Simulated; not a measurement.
The crystal is MoS2/WS2 (van der Waals superlattice) (P3m1).

The structure was built from a prototype and need not be the compound's stable phase.

```xyz
6
Lattice="3.1121 0.0000 0.0000 -1.5561 2.6952 0.0000 0.0000 0.0000 11.7440" Properties=species:S:1:pos:R:3 pbc="T T T"
Mo    0.0000    1.7968    2.9357
S     1.5561    0.8984    4.4975
S     1.5561    0.8984    1.3739
W     1.5561    0.8984    8.8083
S     0.0000    1.7968   10.3820
S     0.0000    1.7968    7.2346
```

The structure was relaxed with PBEsol-D3(BJ). The runs that relaxed it are not among those shown. Spin-orbit coupling is left out unless a run names it.

Gaps computed with an electronic-structure code without a self-energy: PBEsol 0.59 eV, PBEsol+SOC 0.54 eV and HSE06 1.14 eV.

**Question.** Estimate the G0W0@PBEsol gap with 9×9×2 mesh, 410 empty bands, screening to 150 eV, PAW set soft_1 files.

About 1.00 eV: on its mesh the run moves the gap from 0.70 eV by +0.42 eV, and the mesh misses the edges by 0.11 eV. Among the scalar-relativistic levels given, HSE06 is nearest (+0.14 eV). Spin-orbit coupling is not in that value; its −0.04 eV at the PBEsol level would bring it to about 0.96 eV. Bands and cutoff are finite, so the gap is not at the basis limit. The miss can reach some tenths of an eV and take either sign; the mesh is an error of its own. The 9×9×2 mesh is coarse for this cell (its supercell is 23 Å along the shortest edge). The RPA ε∞ on it, from the PBEsol start, is 8.20 and 14.83; such meshes misread the long-range screening, most where the gap is narrow. The many-body steps are scalar-relativistic: spin-orbit coupling is not in them.

Wall times in the study that this comes from, which may hold more runs than are used here (MoWS4, 6 atoms, cutoff 420 eV), all on 1 × NVIDIA H100 80GB HBM3 (shared by up to 6 runs) with 3 threads of AMD EPYC 7R13 (Zen 3), shared host:

| run | level | k-mesh | empty bands | screening cutoff | frequencies | wall time |
| --- | --- | --- | --- | --- | --- | --- |
| SCF and bands | PBEsol | 12×12×2 | – | – | – | 8.4 s |
| G0W0 | PBEsol | 9×9×2 | 410 | 150 eV | contour deformation | 1.7 min |
| SCF and bands | HSE06 | 6×6×2 | – | – | – | 18 s |
| SCF and bands | PBEsol, spin-orbit | 12×12×2 | – | – | – | 9.5 s |

[Paths, hosts, dates, memory and timing lines, banners, echoed tables and standing remarks are left out of the program output.]

[Logs are printed without paths, hosts, clocks, repeated set-up lines and the standing remarks that a program may print on its own settings, such as how far it seeks lower states.]

[Runs of the session that timed out or met a known fault of the program may be left out.]

[Cells called generated may have been cut or substituted from an entry of the Crystallography Open Database or the Materials Project.]

[Hosts, paths, dates, database ids (printed as entryN), source tags and the programs' standing remarks are cut or masked in the printed files.]
